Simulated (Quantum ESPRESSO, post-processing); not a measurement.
# puckered SnS, 1 layer: a series in strain along the first axis, part 6 of 6

Aim: how the results for puckered SnS, 1 layer change with strain along the first axis.

Quantum ESPRESSO 7.5; plane-wave DFT, PBE, GBRV ultrasoft pseudopotentials.

So far. Step 9 (Relaxation with pw.x, 3 %): The relaxation lowers the energy by 3 meV an atom.

## (11) Relaxing the ions, 4 %

File m8.relax.in:

```
&control
  prefix = 'm8.relax'
  outdir = './out'
  pseudo_dir = './pseudo'
  nstep = 40
  forc_conv_thr = 0.0003
  calculation = 'relax'
  tstress = .true.
/
&system
  ibrav = 0
  nat = 4
  ntyp = 2
  ecutwfc = 50
  ecutrho = 250
  occupations = 'smearing'
  smearing = 'fd'
  degauss = 0.002
/
&electrons
  conv_thr = 1e-09
  mixing_beta = 0.4
  electron_maxstep = 120
  mixing_mode = 'plain'
/
&ions
/
ATOMIC_SPECIES
  Sn  118.7100  sn_pbe_v1.4.uspp.F.UPF
  S   32.0600  s_pbe_v1.4.uspp.F.UPF
CELL_PARAMETERS angstrom
  4.37462029576000 0.00000000000000 0.00000000000000
  0.00000000000000 4.04674620600000 0.00000000000000
  0.00000000000000 0.00000000000000 17.63760000000000
ATOMIC_POSITIONS crystal
  Sn  0.032223951400 0.000000000000 0.417620261500
  S   0.467776048600 0.500000000000 0.436210213000
  S   0.967776048600 0.000000000000 0.563789787000
  Sn  0.532223951400 0.500000000000 0.582379738500
K_POINTS automatic
  8 8 1 0 0 0
```

The run is started by

```sh
OMP_NUM_THREADS=1 mpirun -n 4 pw.x -nk 4 -in m8.relax.in > m8.relax.out
```

The program printed:

```text
[banner, memory and clock lines left out]
Program PWSCF v.7.5 starts
[...]
Message from routine setup:
[...]
number of electrons       =        40.00
     number of Kohn-Sham states=           24
     kinetic-energy cutoff     =      50.0000  Ry
     charge density cutoff     =     250.0000  Ry
[...]
number of k points=    25  Fermi-Dirac smearing, width (Ry)=  0.0020
[...]
Dense  grid:   140725 G-vectors     FFT dimensions: (  48,  40, 180)
[...]
negative rho (up, down):  2.748E-04 0.000E+00
     Starting wfcs are   26 randomized atomic wfcs
[...]
negative rho (up, down):  9.783E-05 0.000E+00
[...]
estimated scf accuracy    <       1.32993002 Ry
[...]
negative rho (up, down):  1.827E-04 0.000E+00
[...]
estimated scf accuracy    <       0.10925481 Ry
[...]
negative rho (up, down):  2.675E-04 0.000E+00
[...]
estimated scf accuracy    <       0.01121844 Ry
[...]
negative rho (up, down):  3.674E-04 0.000E+00
[...]
estimated scf accuracy    <       0.00158396 Ry
[...]
negative rho (up, down):  3.659E-04 0.000E+00
[...]
estimated scf accuracy    <       0.00015056 Ry
[...]
negative rho (up, down):  3.765E-04 0.000E+00
[...]
estimated scf accuracy    <       0.00001676 Ry
[...]
negative rho (up, down):  3.874E-04 0.000E+00
[...]
estimated scf accuracy    <       0.00000537 Ry
[...]
negative rho (up, down):  3.892E-04 0.000E+00
[...]
estimated scf accuracy    <       0.00000103 Ry
[...]
negative rho (up, down):  3.906E-04 0.000E+00
[...]
estimated scf accuracy    <       0.00000025 Ry
[...]
negative rho (up, down):  3.914E-04 0.000E+00
[...]
estimated scf accuracy    <       0.00000002 Ry
[...]
negative rho (up, down):  3.919E-04 0.000E+00
[...]
estimated scf accuracy    <       0.00000002 Ry
[...]
negative rho (up, down):  3.922E-04 0.000E+00
[...]
estimated scf accuracy    <          2.0E-09 Ry
[...]
negative rho (up, down):  3.926E-04 0.000E+00
[...]
the Fermi energy is     0.0260 ev
!    total energy              =    -366.80388475 Ry
     estimated scf accuracy    <          1.5E-10 Ry
     smearing contrib. (-TS)   =      -0.00000000 Ry
     internal energy E=F+TS    =    -366.80388475 Ry
[...]
one-electron contribution =   -1039.24035753 Ry
     hartree contribution      =     532.04321230 Ry
     xc contribution           =    -102.71829242 Ry
     ewald contribution        =     243.11155289 Ry
     convergence has been achieved in  13 iterations
     negative rho (up, down):  3.926E-04 0.000E+00
[...]
Total force =     0.016452     Total SCF correction =     0.000015
[...]
negative rho (up, down):  3.926E-04 0.000E+00
[...]
negative rho (up, down):  3.939E-04 0.000E+00
[...]
negative rho (up, down):  3.942E-04 0.000E+00
[...]
estimated scf accuracy    <       0.00001338 Ry
[...]
negative rho (up, down):  3.943E-04 0.000E+00
[...]
estimated scf accuracy    <       0.00000183 Ry
[...]
negative rho (up, down):  3.944E-04 0.000E+00
[...]
estimated scf accuracy    <       0.00000042 Ry
[...]
negative rho (up, down):  3.944E-04 0.000E+00
[...]
estimated scf accuracy    <       0.00000005 Ry
[...]
negative rho (up, down):  3.943E-04 0.000E+00
[...]
estimated scf accuracy    <       0.00000001 Ry
[...]
negative rho (up, down):  3.943E-04 0.000E+00
[...]
the Fermi energy is    -0.1772 ev
!    total energy              =    -366.80414380 Ry
     estimated scf accuracy    <          7.4E-10 Ry
     smearing contrib. (-TS)   =      -0.00000000 Ry
     internal energy E=F+TS    =    -366.80414380 Ry
[...]
one-electron contribution =   -1040.41892685 Ry
     hartree contribution      =     532.62761954 Ry
     xc contribution           =    -102.72255540 Ry
     ewald contribution        =     243.70971891 Ry
     convergence has been achieved in   6 iterations
     negative rho (up, down):  3.943E-04 0.000E+00
[...]
Total force =     0.015077     Total SCF correction =     0.000036
[...]
negative rho (up, down):  3.943E-04 0.000E+00
[...]
WARNING: bfgs curvature condition failed, Theta= 0.875
[...]
negative rho (up, down):  3.959E-04 0.000E+00
[...]
negative rho (up, down):  3.963E-04 0.000E+00
[...]
estimated scf accuracy    <       0.00001509 Ry
[...]
negative rho (up, down):  3.964E-04 0.000E+00
[...]
estimated scf accuracy    <       0.00000223 Ry
[...]
negative rho (up, down):  3.966E-04 0.000E+00
[...]
estimated scf accuracy    <       0.00000047 Ry
[...]
negative rho (up, down):  3.966E-04 0.000E+00
[...]
estimated scf accuracy    <       0.00000006 Ry
[...]
negative rho (up, down):  3.965E-04 0.000E+00
[...]
estimated scf accuracy    <       0.00000001 Ry
[...]
negative rho (up, down):  3.966E-04 0.000E+00
[...]
estimated scf accuracy    <          8.9E-10 Ry
[...]
negative rho (up, down):  3.965E-04 0.000E+00
[...]
estimated scf accuracy    <          1.2E-10 Ry
[...]
negative rho (up, down):  3.965E-04 0.000E+00
[...]
estimated scf accuracy    <          5.6E-11 Ry
[...]
negative rho (up, down):  3.965E-04 0.000E+00
[...]
estimated scf accuracy    <          3.4E-11 Ry
[...]
negative rho (up, down):  3.965E-04 0.000E+00
[...]
the Fermi energy is    -0.1780 ev
!    total energy              =    -366.80440731 Ry
     estimated scf accuracy    <          2.6E-13 Ry
     smearing contrib. (-TS)   =      -0.00000000 Ry
     internal energy E=F+TS    =    -366.80440731 Ry
[...]
one-electron contribution =   -1041.63631397 Ry
     hartree contribution      =     533.23097075 Ry
     xc contribution           =    -102.72707179 Ry
     ewald contribution        =     244.32800770 Ry
     convergence has been achieved in  10 iterations
     negative rho (up, down):  3.965E-04 0.000E+00
[...]
Total force =     0.013645     Total SCF correction =     0.000001
[...]
negative rho (up, down):  3.965E-04 0.000E+00
[...]
negative rho (up, down):  3.988E-04 0.000E+00
[...]
negative rho (up, down):  3.995E-04 0.000E+00
[...]
estimated scf accuracy    <       0.00003197 Ry
[...]
negative rho (up, down):  3.999E-04 0.000E+00
[...]
estimated scf accuracy    <       0.00000515 Ry
[...]
negative rho (up, down):  4.002E-04 0.000E+00
[...]
estimated scf accuracy    <       0.00000091 Ry
[...]
negative rho (up, down):  4.002E-04 0.000E+00
[...]
estimated scf accuracy    <       0.00000014 Ry
[...]
estimated scf accuracy    <       0.00006529 Ry
[...]
negative rho (up, down):  4.042E-04 0.000E+00
[...]
estimated scf accuracy    <       0.00001303 Ry
[...]
negative rho (up, down):  4.048E-04 0.000E+00
[...]
estimated scf accuracy    <       0.00000210 Ry
[...]
negative rho (up, down):  4.049E-04 0.000E+00
[...]
estimated scf accuracy    <       0.00000026 Ry
[...]
negative rho (up, down):  4.049E-04 0.000E+00
[...]
estimated scf accuracy    <       0.00000005 Ry
[...]
negative rho (up, down):  4.050E-04 0.000E+00
[...]
estimated scf accuracy    <          6.9E-09 Ry
[...]
negative rho (up, down):  4.050E-04 0.000E+00
[...]
estimated scf accuracy    <          1.7E-09 Ry
[...]
negative rho (up, down):  4.050E-04 0.000E+00
[...]
estimated scf accuracy    <          5.7E-11 Ry
[...]
negative rho (up, down):  4.050E-04 0.000E+00
[...]
estimated scf accuracy    <          4.0E-11 Ry
[...]
negative rho (up, down):  4.051E-04 0.000E+00
[...]
the Fermi energy is    -0.1686 ev
!    total energy              =    -366.80518415 Ry
     estimated scf accuracy    <          7.5E-12 Ry
     smearing contrib. (-TS)   =      -0.00000000 Ry
     internal energy E=F+TS    =    -366.80518415 Ry
[...]
one-electron contribution =   -1045.61086457 Ry
     hartree contribution      =     535.19940235 Ry
     xc contribution           =    -102.74308364 Ry
     ewald contribution        =     246.34936171 Ry
     convergence has been achieved in  10 iterations
     negative rho (up, down):  4.051E-04 0.000E+00
[...]
Total force =     0.008770     Total SCF correction =     0.000007
[...]
negative rho (up, down):  4.051E-04 0.000E+00
[...]
negative rho (up, down):  4.059E-04 0.000E+00
[...]
negative rho (up, down):  4.074E-04 0.000E+00
[...]
estimated scf accuracy    <       0.00014817 Ry
[...]
negative rho (up, down):  4.087E-04 0.000E+00
[...]
estimated scf accuracy    <       0.00002890 Ry
[...]
negative rho (up, down):  4.096E-04 0.000E+00
[...]
estimated scf accuracy    <       0.00000301 Ry
[...]
negative rho (up, down):  4.098E-04 0.000E+00
[...]
estimated scf accuracy    <       0.00000073 Ry
[...]
negative rho (up, down):  4.100E-04 0.000E+00
[...]
estimated scf accuracy    <       0.00000010 Ry
[...]
negative rho (up, down):  4.102E-04 0.000E+00
[...]
estimated scf accuracy    <       0.00000001 Ry
[...]
negative rho (up, down):  4.102E-04 0.000E+00
[...]
estimated scf accuracy    <          2.1E-09 Ry
[...]
negative rho (up, down):  4.103E-04 0.000E+00
[...]
estimated scf accuracy    <          5.4E-10 Ry
[...]
negative rho (up, down):  4.104E-04 0.000E+00
[...]
the Fermi energy is    -0.1299 ev
!    total energy              =    -366.80554700 Ry
     estimated scf accuracy    <          1.1E-11 Ry
     smearing contrib. (-TS)   =      -0.00000000 Ry
     internal energy E=F+TS    =    -366.80554700 Ry
[...]
one-electron contribution =   -1048.65810179 Ry
     hartree contribution      =     536.70668043 Ry
     xc contribution           =    -102.75678784 Ry
     ewald contribution        =     247.90266220 Ry
     convergence has been achieved in   9 iterations
     negative rho (up, down):  4.104E-04 0.000E+00
[...]
Total force =     0.005780     Total SCF correction =     0.000011
[...]
negative rho (up, down):  4.104E-04 0.000E+00
[...]
negative rho (up, down):  4.116E-04 0.000E+00
[...]
negative rho (up, down):  4.118E-04 0.000E+00
[...]
estimated scf accuracy    <       0.00003076 Ry
[...]
negative rho (up, down):  4.121E-04 0.000E+00
[...]
estimated scf accuracy    <       0.00000618 Ry
[...]
negative rho (up, down):  4.121E-04 0.000E+00
[...]
estimated scf accuracy    <       0.00000040 Ry
[...]
negative rho (up, down):  4.120E-04 0.000E+00
[...]
estimated scf accuracy    <       0.00000012 Ry
[...]
negative rho (up, down):  4.120E-04 0.000E+00
[...]
estimated scf accuracy    <       0.00000005 Ry
[...]
negative rho (up, down):  4.120E-04 0.000E+00
[...]
estimated scf accuracy    <          6.3E-09 Ry
[...]
negative rho (up, down):  4.120E-04 0.000E+00
[...]
estimated scf accuracy    <          2.5E-09 Ry
[...]
negative rho (up, down):  4.120E-04 0.000E+00
[...]
estimated scf accuracy    <          1.4E-10 Ry
[...]
negative rho (up, down):  4.120E-04 0.000E+00
[...]
the Fermi energy is    -0.1067 ev
!    total energy              =    -366.80560818 Ry
     estimated scf accuracy    <          9.3E-12 Ry
     smearing contrib. (-TS)   =      -0.00000000 Ry
     internal energy E=F+TS    =    -366.80560818 Ry
[...]
one-electron contribution =   -1049.48351618 Ry
     hartree contribution      =     537.11350688 Ry
     xc contribution           =    -102.76177053 Ry
     ewald contribution        =     248.32617165 Ry
     convergence has been achieved in   9 iterations
     negative rho (up, down):  4.120E-04 0.000E+00
[...]
Total force =     0.005080     Total SCF correction =     0.000010
[...]
negative rho (up, down):  4.120E-04 0.000E+00
[...]
negative rho (up, down):  4.115E-04 0.000E+00
[...]
negative rho (up, down):  4.115E-04 0.000E+00
[...]
estimated scf accuracy    <       0.00000429 Ry
[...]
negative rho (up, down):  4.115E-04 0.000E+00
[...]
estimated scf accuracy    <       0.00000055 Ry
[...]
negative rho (up, down):  4.115E-04 0.000E+00
[...]
estimated scf accuracy    <       0.00000010 Ry
[...]
negative rho (up, down):  4.115E-04 0.000E+00
[...]
estimated scf accuracy    <       0.00000002 Ry
[...]
negative rho (up, down):  4.115E-04 0.000E+00
[...]
estimated scf accuracy    <          2.8E-09 Ry
[...]
negative rho (up, down):  4.115E-04 0.000E+00
[...]
estimated scf accuracy    <          1.8E-10 Ry
[...]
negative rho (up, down):  4.115E-04 0.000E+00
[...]
estimated scf accuracy    <          2.2E-11 Ry
[...]
negative rho (up, down):  4.115E-04 0.000E+00
[...]
estimated scf accuracy    <          1.8E-11 Ry
[...]
negative rho (up, down):  4.115E-04 0.000E+00
[...]
the Fermi energy is    -0.0979 ev
!    total energy              =    -366.80563443 Ry
     estimated scf accuracy    <          7.9E-13 Ry
     smearing contrib. (-TS)   =      -0.00000000 Ry
     internal energy E=F+TS    =    -366.80563443 Ry
[...]
one-electron contribution =   -1049.01925072 Ry
     hartree contribution      =     536.88246654 Ry
     xc contribution           =    -102.76109287 Ry
     ewald contribution        =     248.09224262 Ry
     convergence has been achieved in   9 iterations
     negative rho (up, down):  4.115E-04 0.000E+00
[...]
Total force =     0.003975     Total SCF correction =     0.000002
[...]
negative rho (up, down):  4.115E-04 0.000E+00
[...]
negative rho (up, down):  4.099E-04 0.000E+00
[...]
negative rho (up, down):  4.099E-04 0.000E+00
[...]
estimated scf accuracy    <       0.00001008 Ry
[...]
negative rho (up, down):  4.100E-04 0.000E+00
[...]
estimated scf accuracy    <       0.00000088 Ry
[...]
negative rho (up, down):  4.100E-04 0.000E+00
[...]
estimated scf accuracy    <       0.00000018 Ry
[...]
negative rho (up, down):  4.101E-04 0.000E+00
[...]
estimated scf accuracy    <       0.00000003 Ry
[...]
negative rho (up, down):  4.102E-04 0.000E+00
[...]
estimated scf accuracy    <          4.0E-09 Ry
[...]
negative rho (up, down):  4.102E-04 0.000E+00
[...]
estimated scf accuracy    <          6.6E-10 Ry
[...]
negative rho (up, down):  4.102E-04 0.000E+00
[...]
estimated scf accuracy    <          4.1E-11 Ry
[...]
negative rho (up, down):  4.102E-04 0.000E+00
[...]
estimated scf accuracy    <          7.7E-11 Ry
[...]
negative rho (up, down):  4.103E-04 0.000E+00
[...]
```

Wall time 9.7 min (4 MPI ranks of Arm Neoverse V1, shared host); peak memory 1 GiB; 39 min of CPU time.

The steps of the relaxation:

```
step  energy less that of the first step (eV)  largest force (eV/Å)
   1                                   0.0000                0.2468
   2                                  -0.0035                0.2212
   3                                  -0.0071                0.1946
   4                                  -0.0119                0.1575
   5                                  -0.0177                0.1183
   6                                  -0.0226                0.0802
   7                                  -0.0234                0.0720
   8                                  -0.0238                0.0594
   9                                  -0.0242                0.0334
  10                                  -0.0243                0.0066
```

The atoms that moved most (Å):

| atom | dx | dy | dz | length |
| --- | --- | --- | --- | --- |
| Sn4 | 0.050 | 0.000 | -0.028 | 0.057 |
| Sn1 | 0.050 | 0.000 | 0.028 | 0.057 |
| S3 | -0.050 | 0.000 | 0.016 | 0.052 |
| S2 | -0.050 | 0.000 | -0.016 | 0.052 |

Final coordinates:

```cif
data_structure
_symmetry_space_group_name_H-M 'P 1'
_symmetry_Int_Tables_number 1
_cell_length_a 4.3746
_cell_length_b 4.0467
_cell_length_c 17.6376
_cell_angle_alpha 90.000
_cell_angle_beta 90.000
_cell_angle_gamma 90.000
_cell_volume 312.24
loop_
_atom_site_label
_atom_site_type_symbol
_atom_site_fract_x
_atom_site_fract_y
_atom_site_fract_z
_atom_site_occupancy
Sn1 Sn 0.04359 0.00000 0.41922 1
S2 S 0.45641 0.50000 0.43528 1
S3 S 0.95641 0.00000 0.56472 1
Sn4 Sn 0.54359 0.50000 0.58078 1
```

The relaxation lowers the energy by 6 meV an atom.

This step gave:

| Item | Value |
| --- | --- |
| free energy | -4990.6454 eV |
| Fermi energy | -0.0829 eV |

## (12) Ground state, 4 %

File m8.scf.in:

```
&control
  prefix = 'm8.scf'
  outdir = './out'
  pseudo_dir = './pseudo'
  calculation = 'scf'
  tprnfor = .true.
/
&system
  ibrav = 0
  nat = 4
  ntyp = 2
  ecutwfc = 40
  ecutrho = 200
  occupations = 'smearing'
  smearing = 'fd'
  degauss = 0.002
  nbnd = 24
/
&electrons
  conv_thr = 1e-09
  mixing_beta = 0.4
  electron_maxstep = 120
  mixing_mode = 'plain'
/
ATOMIC_SPECIES
  Sn  118.7100  sn_pbe_v1.4.uspp.F.UPF
  S   32.0600  s_pbe_v1.4.uspp.F.UPF
CELL_PARAMETERS angstrom
  4.37462029576000 0.00000000000000 0.00000000000000
  0.00000000000000 4.04674620600000 0.00000000000000
  0.00000000000000 0.00000000000000 17.63760000000000
ATOMIC_POSITIONS crystal
  Sn  0.043588538700 0.000000000000 0.419217862600
  S   0.456411461300 0.500000000000 0.435277968600
  S   0.956411461300 0.000000000000 0.564722031400
  Sn  0.543588538700 0.500000000000 0.580782137400
K_POINTS automatic
  8 8 1 0 0 0
```

The run is started by

```sh
OMP_NUM_THREADS=1 mpirun -n 4 pw.x -nk 4 -in m8.scf.in > m8.scf.out
```

The program printed:

```text
[banner, memory and clock lines left out]
Program PWSCF v.7.5 starts
[...]
Message from routine setup:
[...]
number of electrons       =        40.00
     number of Kohn-Sham states=           24
     kinetic-energy cutoff     =      40.0000  Ry
     charge density cutoff     =     200.0000  Ry
[...]
number of k points=    25  Fermi-Dirac smearing, width (Ry)=  0.0020
[...]
Dense  grid:   100685 G-vectors     FFT dimensions: (  40,  36, 160)
[...]
negative rho (up, down):  2.998E-04 0.000E+00
     Starting wfcs are   26 randomized atomic wfcs
[...]
negative rho (up, down):  4.652E-05 0.000E+00
[...]
estimated scf accuracy    <       1.29595731 Ry
[...]
negative rho (up, down):  1.047E-05 0.000E+00
[...]
estimated scf accuracy    <       0.11661326 Ry
[...]
negative rho (up, down):  1.049E-05 0.000E+00
[...]
estimated scf accuracy    <       0.00949634 Ry
[...]
negative rho (up, down):  7.148E-05 0.000E+00
[...]
estimated scf accuracy    <       0.00170853 Ry
[...]
negative rho (up, down):  4.360E-05 0.000E+00
[...]
estimated scf accuracy    <       0.00095108 Ry
[...]
negative rho (up, down):  4.526E-05 0.000E+00
[...]
estimated scf accuracy    <       0.00003297 Ry
[...]
negative rho (up, down):  5.022E-05 0.000E+00
[...]
estimated scf accuracy    <       0.00000915 Ry
[...]
negative rho (up, down):  5.253E-05 0.000E+00
[...]
estimated scf accuracy    <       0.00000432 Ry
[...]
negative rho (up, down):  5.385E-05 0.000E+00
[...]
estimated scf accuracy    <       0.00000018 Ry
[...]
negative rho (up, down):  5.482E-05 0.000E+00
[...]
estimated scf accuracy    <       0.00000014 Ry
[...]
negative rho (up, down):  5.543E-05 0.000E+00
[...]
estimated scf accuracy    <          3.4E-09 Ry
[...]
negative rho (up, down):  5.582E-05 0.000E+00
[...]
estimated scf accuracy    <          4.7E-09 Ry
[...]
negative rho (up, down):  5.640E-05 0.000E+00
[...]
the Fermi energy is    -0.0811 ev
!    total energy              =    -366.79300416 Ry
     estimated scf accuracy    <          3.8E-10 Ry
     smearing contrib. (-TS)   =      -0.00000000 Ry
     internal energy E=F+TS    =    -366.79300416 Ry
[...]
one-electron contribution =   -1046.81456525 Ry
     hartree contribution      =     535.79830980 Ry
     xc contribution           =    -102.75793825 Ry
     ewald contribution        =     246.98118953 Ry
     convergence has been achieved in  13 iterations
     negative rho (up, down):  5.640E-05 0.000E+00
[...]
Total force =     0.000473     Total SCF correction =     0.000041
[...]
```

Wall time 46 s (4 MPI ranks); peak memory 0.76 GiB.

Read from the output:

```
free energy                          : -4990.4731 eV
Fermi energy                         : -0.0811 eV
valence top, on the run's zero       : -0.7579 eV
conduction bottom, on the run's zero : 0.7620 eV
gap by band count                    : 1.520 eV
```

## (13) The series side by side

The series in one table, energies over the lowest:

```csv
strain along the first axis,energy (eV),gap along the path (eV),upper vacuum level over the valence top of the mesh (eV),lower vacuum level over that top (eV)
-4 %,0.0559,1.298,4.428,4.428
-3 %,0.0405,1.34,4.438,4.438
-2 %,0.0276,1.392,4.459,4.459
-1 %,0.0177,1.436,4.486,4.486
0 %,0.0101,1.44,4.523,4.523
1 %,0.0045,1.429,4.554,4.554
2 %,0.0013,1.436,4.592,4.592
3 %,0.0000,1.448,4.632,4.632
4 %,0.0003,1.465,4.673,4.673
```

## (14) Worked from the printed numbers

A parabola through the energies within ±2 % has E = 10.94 eV × ε² -0.658 eV × ε; for the curvature, over A = 17.022 Å² this is 10.94 × 2/17.022 × 16.02 = 21 N/m.

## (15) Results

| Quantity | Value |
| --- | --- |
| in-plane stiffness along the strain | 21 N/m |
| gap along the path, at -4 % and at 4 % | 1.30, 1.47 eV |
| upper vacuum level over the valence top of the mesh, at -4 % and at 4 % | 4.43, 4.67 eV |
| lower vacuum level over that top, at -4 % and at 4 % | 4.43, 4.67 eV |

What this shows: The series holds 9 members; in-plane stiffness along the strain: 21 N/m (PBE, GBRV ultrasoft). The energy is lowest near 3 %, far from the reference cell, so the stiffness about zero is no equilibrium value. From -4 % to 4 % the gap along the path goes from 1.30 to 1.47 eV, not quite steadily. From -4 % to 4 % the upper vacuum level over the valence top of the mesh rises from 4.43 to 4.67 eV. From -4 % to 4 % the lower vacuum level over that top rises from 4.43 to 4.67 eV. Semilocal gaps are too small; the 1×1 cell can't ripple over many cells under compression as a free sheet would. No spin-orbit coupling.

[Logs are printed without paths, hosts, clocks, repeated set-up lines and the standing remarks that a program may print on its own settings, such as how far it seeks lower states.]

[Hosts, paths, dates, database ids (printed as entryN), source tags and the programs' standing remarks are cut or masked in the printed files.]

[Maps of the electrostatic potential energy from the unnamed code leave out the sawtooth potential of an applied field or a dipole correction, so their vacuum need not be flat; planar profiles and work functions include it.]
